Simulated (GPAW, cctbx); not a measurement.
# Ni3Pt: what bonding does to one electron reflection, worked out

Ni3Pt, Pm-3m (no. 221), a = 3.6658 Å, b = 3.6658 Å, c = 3.6658 Å, α = 90.00°, β = 90.00°, γ = 90.00°.

| atom | mult. | x | y | z |
| --- | --- | --- | --- | --- |
| Pt1 | 1 | 0 | 0 | 0 |
| Ni1 | 3 | 0 | 1/2 | 1/2 |

The structure was built from the Cu3Au structure type, with a starting volume within about 10 % of a database entry's, and then relaxed; it need not be the stable form.

A DFT run (GPAW, PBE, 450 eV, 6×6×6 k-points, Fermi–Dirac width 0.1 eV, spin-polarised) gives the static X-ray structure factor of 010 as 46.638 e for the conventional cell; superposed free atoms give 46.882 e. **Problem.** Find the Fourier component V of the crystal potential and the two-beam extinction distance at 120 kV in both cases.

## Step 1: Geometry

The cell volume is Ω = 49.26 Å³ and d(010) = 3.6658 Å, so g = 1/d = 0.2728 Å⁻¹.

## Step 2: The nuclei

Electrons feel nuclei as well as electrons, so the nuclear charges are summed with the same phases.

Phase sums Σ exp(2πi h·x), turned so that the total is real and positive: Pt +1.000, Ni -1.000. Then F_Z = 78 × (+1.000) + 28 × (-1.000) = 50.00 e. The electron term has the same sign for this reflection.

## Step 3: Mott–Bethe

Poisson's equation, term by term, gives V = (e/4πε₀)(F_Z − F)/(πΩg²), with e/4πε₀ = 14.3996 V Å.

The prefactor is 14.3996 × 3.6658²/(π × 49.26) = 1.25039 V per electron. Free atoms: (50.00 − 46.882) × 1.25039 = 3.899 V. Crystal: (50.00 − 46.638) × 1.25039 = 4.204 V. F changes by -0.52 % and V by +7.8 %: the same 0.24 e is measured against F_Z − F = 3.1 e in place of F = 46.9 e.

## Step 4: Extinction distance

In the two-beam case ξ = 1/(λU) with U = 2γm₀eV/h², that is ξ = 150.41 V Å²/(γλV).

At 120 kV, λ = 0.03349 Å and γ = 1.2348. Free atoms: ξ = 933 Å. Crystal: ξ = 865 Å. The thickness fringes go as sin²(πt/ξ), so the two patterns slip by a quarter of a period when t|1/ξ₁ − 1/ξ₀| = 1/4, at t ≈ 298 nm. Thermal motion, absorption and many-beam coupling, left out here, change a real pattern.

## Step 5: Answer

V(010) is 4.20 V against 3.90 V, and ξ is 865 against 933 Å. Limits: static atoms, two beams; a ferromagnetic start is the only order tried, and the real ground state may be antiferromagnetic or insulating.

Run times and hardware (Ni3Pt), on shared hosts:

| program | run | level | atoms | k-mesh | cutoff | hardware | wall time |
| --- | --- | --- | --- | --- | --- | --- | --- |
| GPAW | relaxation | PBE, spin-polarised | 4 | 5×5×5 | 570 eV | 4 MPI ranks of Arm Neoverse N1 | 92 s |
| GPAW | SCF and density | PBE, spin-polarised | 4 | 6×6×6 | 450 eV | 4 MPI ranks of Arm Neoverse N1 | 35 s |
| cctbx | structure factors | – | – | – | – | 1 thread of Arm Neoverse N1 | 0.45 s |

Each time is that of one step. Some steps read the files of earlier runs, which need not all be listed here.
